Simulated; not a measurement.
# Simulated STM of Cr(110)-(rectangular two-atom cell)-Pb surface alloy, part 2 of 2

Wanted: filled- and empty-state images of Cr(110)-(rectangular two-atom cell)-Pb surface alloy.

Plane-wave DFT, LDA, built-in PAW (the session's first sound run).

So far, work function, upper face (eV): step 2 (relaxing the slab) 4.13.

## (3) Images and spectra (continued)

Band density in the ca plane at fractional y = 0.000, with atoms of Cr and Pb within 0.2 Å of it.

Ten steps, logarithmic in the rise over the least value, from '0' (0.0 Å⁻³) to '9' (1.9 Å⁻³), each cell a mean:
```
11247985211122256522221100000000000000000000
11234542111111134321111111000000000000000000
11233321112221112211111111100000000000000000
11233221124532111211110111110000000000000000
11233222247753212211001221110000000000000000
11223222357863212211001221110000000000000000
11233221235642111211000111110000000000000000
11233321113321112211111111110000000000000000
11234432111211123211111111100000000000000000
11246764211111245422211110000000000000000000
11258985211122367532221100000000000000000000
```
Columns run along c (16.0 Å, from fractional 0.28 to 0.96 of the cell), rows up along a (4.1 Å). Atoms in or near the plane, at fractional coordinates: Cr at (0.36, 0.00), Cr at (0.45, 0.50), Cr at (0.53, 0.00), Pb at (0.65, 0.50).

Band density in the ca plane at fractional y = 0.000, with atoms of Cr and Pb within 0.2 Å of it.

Ten steps, logarithmic in the rise over the least value, from '0' (0.0 Å⁻³) to '9' (3.7 Å⁻³), each cell a mean:
```
01247985322222368633222111000000000000000000
01235653222222245322222221100000000000000000
01233332122322223221112222110000000000000000
01223322225532222221111111210000000000000000
01223222247863222211101221110000000000000000
01223222358864222211101221110000000000000000
01223322236742222211111221210000000000000000
01233322123422222221111112110000000000000000
01234432222222234322222221100000000000000000
01246764322222257522222211100000000000000000
01258986322222478743322111000000000000000000
```
Columns run along c (16.0 Å, from fractional 0.28 to 0.96 of the cell), rows up along a (4.1 Å). Atoms in or near the plane, at fractional coordinates: Cr at (0.36, 0.00), Cr at (0.45, 0.50), Cr at (0.53, 0.00), Pb at (0.65, 0.50).

By hand: a state at energy E under a flat barrier decays with κ = 0.512 √(barrier in eV) Å⁻¹. For the window at +0.3 V the mean barrier is 4.12 − (+0.15) = 3.97 eV, so κ = 1.02 Å⁻¹ for states at the zone centre; the fit gives 1.18 Å⁻¹. It is larger, as for states with momentum along the surface, which decay faster.

Over the biases and setpoints the corrugation runs from 0.16 to 0.78 Å.

## (4) Varying the input

A run with a changed input: it repeats the earlier run that gave the images with kpoints.mp_grid.grid from [16, 20, 1] to [4, 5, 1]; its output block differs too.

The input, input.yaml:

```yaml
crystal:
  lattice:
    - [4.0729350596, 0.0, 0.0]
    - [0.0, 2.88, 0.0]
    - [0.0, 0.0, 23.5214025895]
  atoms:
    - { symbol: Cr, position: [0.0, 0.0, 0.3613730077] }
    - { symbol: Cr, position: [0.5, 0.5, 0.3613730077] }
    - { symbol: Cr, position: [0.0, 0.5, 0.4479523485] }
    - { symbol: Cr, position: [0.5, 0.0, 0.4479523485] }
    - { symbol: Cr, position: [0.0, 0.0, 0.5285087642] }
    - { symbol: Cr, position: [0.5, 0.5, 0.5297518832] }
    - { symbol: Cr, position: [0.0, 0.5, 0.600218885] }
    - { symbol: Pb, position: [0.5, 0.0, 0.6455073394] }
kpoints:
  mp_grid: { grid: [4, 5, 1] }
hamiltonian:
  xc: lda
scf:
  occupations: { method: fermi_dirac, width: 0.05 }
  convergence: { dr2_threshold: 1.0e-09 }
  n_extra_bands: 18
efield:
  axis: 3
  dipole_correction: true
  ramp_position: 0.97
  ramp_width: 0.06
output:
  band_densities: [{ e_range: [-1.0, 0] }, { e_range: [0, 1.0] }]
  write_potential: true
  write_density: true
  volumetric_format: npy
```

Command:

```console
$ dft run input.yaml --threads 2 --pin off --max-ram 3072MiB --backend cpu --events-out ev --progress --plain --runs-dir out
```

It took 17 s on 2 threads of Arm Neoverse V2, shared host; peak memory 0.61 GiB; 32 s of CPU time.

| quantity | this run | earlier run | difference |
| --- | --- | --- | --- |
| work function, upper face (eV) | 4.125 | 4.124 | 0.0013 |
| work function, lower face (eV) | 5.124 | 5.191 | -0.067 |
| dipole along the normal (e·Å) | 0.06474 | 0.06920 | -0.0045 |
| decay constant at -1 V (Å⁻¹) | 1.250 | 1.236 | 0.014 |
| corrugation at -1 V, setpoint from 3 Å (Å) | 0.3432 | 0.3649 | -0.022 |
| decay constant at +1 V (Å⁻¹) | 1.093 | 1.111 | -0.018 |
| corrugation at +1 V, setpoint from 3 Å (Å) | 0.7582 | 0.7414 | 0.017 |

What moves beyond 0.01 in its unit (for the dipole 0.5 % and 5e-5 e·Å, for corrugations under 0.1 Å a tenth of their size): dipole along the normal (-0.00446 e·Å), work function, lower face (-0.0674 eV), corrugation at -1 V, setpoint from 3 Å (-0.0217 Å), decay constant at +1 V (-0.0183 Å⁻¹) and corrugation at +1 V, setpoint from 3 Å (+0.0168 Å), among others.

The change shows in the results, which are not taken further.

## (5) A changed input

Another changed input: it repeats the earlier run that gave the images with efield.dipole_correction from true to false and efield.amplitude to 0.1; its output block differs too.

Changes to input.yaml since step 4:

```diff
@@ -15,3 +15,3 @@
 kpoints:
-  mp_grid: { grid: [4, 5, 1] }
+  mp_grid: { grid: [16, 20, 1] }
 hamiltonian:
@@ -24,5 +24,6 @@
   axis: 3
-  dipole_correction: true
+  dipole_correction: false
   ramp_position: 0.97
   ramp_width: 0.06
+  amplitude: 0.1
 output:
```

It took 3.2 min on 2 threads; peak memory 2 GiB.

| quantity | this run | earlier run | difference |
| --- | --- | --- | --- |
| dipole along the normal (e·Å) | 0.2348 | 0.06920 | 0.17 |
| decay constant at -1 V (Å⁻¹) | 1.321 | 1.236 | 0.085 |
| corrugation at -1 V, setpoint from 3 Å (Å) | 0.3538 | 0.3649 | -0.011 |
| decay constant at +1 V (Å⁻¹) | 1.212 | 1.111 | 0.10 |
| corrugation at +1 V, setpoint from 3 Å (Å) | 0.7098 | 0.7414 | -0.032 |

The applied field differs between the two, so the dipoles differ in any case.

With the dipole correction off, the periodic images add a field of their own to the typed one.

Besides the dipole, what moves beyond 0.01 in its unit (for the dipole 0.5 % and 5e-5 e·Å, for corrugations under 0.1 Å a tenth of their size): decay constant at +1 V (+0.1 Å⁻¹), decay constant at -1 V (+0.085 Å⁻¹), corrugation at +1 V, setpoint from 3 Å (-0.0316 Å) and corrugation at -1 V, setpoint from 3 Å (-0.0111 Å).

These numbers are not those of the isolated slab.

## (6) Results

```yaml
work_function: 4.12 eV
filled_states_sample_bias_minus_0p3_v_setpoint_the_mean_density_at_3_a: corrugation 0.39 Å, highest over Pb
filled_states_sample_bias_minus_0p3_v_setpoint_the_mean_density_at_4p5_a: corrugation 0.19 Å, highest over Pb
filled_states_sample_bias_minus_1_v_setpoint_the_mean_density_at_3_a: corrugation 0.36 Å, highest over Pb
filled_states_sample_bias_minus_1_v_setpoint_the_mean_density_at_4p5_a: corrugation 0.17 Å, highest over Pb
filled_states_sample_bias_minus_2_v_setpoint_the_mean_density_at_3_a: corrugation 0.33 Å, highest over Pb
filled_states_sample_bias_minus_2_v_setpoint_the_mean_density_at_4p5_a: corrugation 0.16 Å, highest over Pb
empty_states_sample_bias_plus_0p3_v_setpoint_the_mean_density_at_3_a: corrugation 0.58 Å, highest over Pb
empty_states_sample_bias_plus_0p3_v_setpoint_the_mean_density_at_4p5_a: corrugation 0.36 Å, highest 1.4 Å off the nearest upper atom (Pb)
empty_states_sample_bias_plus_1_v_setpoint_the_mean_density_at_3_a: corrugation 0.74 Å, highest over Pb
empty_states_sample_bias_plus_1_v_setpoint_the_mean_density_at_4p5_a: corrugation 0.44 Å, highest over Pb
empty_states_sample_bias_plus_2_v_setpoint_the_mean_density_at_3_a: corrugation 0.78 Å, highest over Pb
empty_states_sample_bias_plus_2_v_setpoint_the_mean_density_at_4p5_a: corrugation 0.34 Å, highest over Pb
```

**Reading.** The bright spots lie over Pb in the filled states and over Pb or, by bias and height, over a site between the upper atoms in the empty states, with corrugations from 0.16 to 0.78 Å. Between 3 and 5 Å the density falls as exp(−2κz) with κ from 0.97 to 1.28 Å⁻¹, so the current drops by a factor of 6.9 to 13 per ångström. The Tersoff-Hamann model takes an s-wave tip and leaves out forces between tip and sample. The in-plane cell was held at the value typed in, not relaxed. The main runs have no spin polarisation; a magnetic state could lie lower and would change these results. Spin-orbit coupling is left out, which matters for the bands of elements this heavy.

[Logs are printed without paths, hosts, clocks, repeated set-up lines and the standing remarks that a program may print on its own settings, such as how far it seeks lower states.]

[Hosts, paths, dates, database ids (printed as entryN), source tags and the programs' standing remarks are cut or masked in the printed files.]
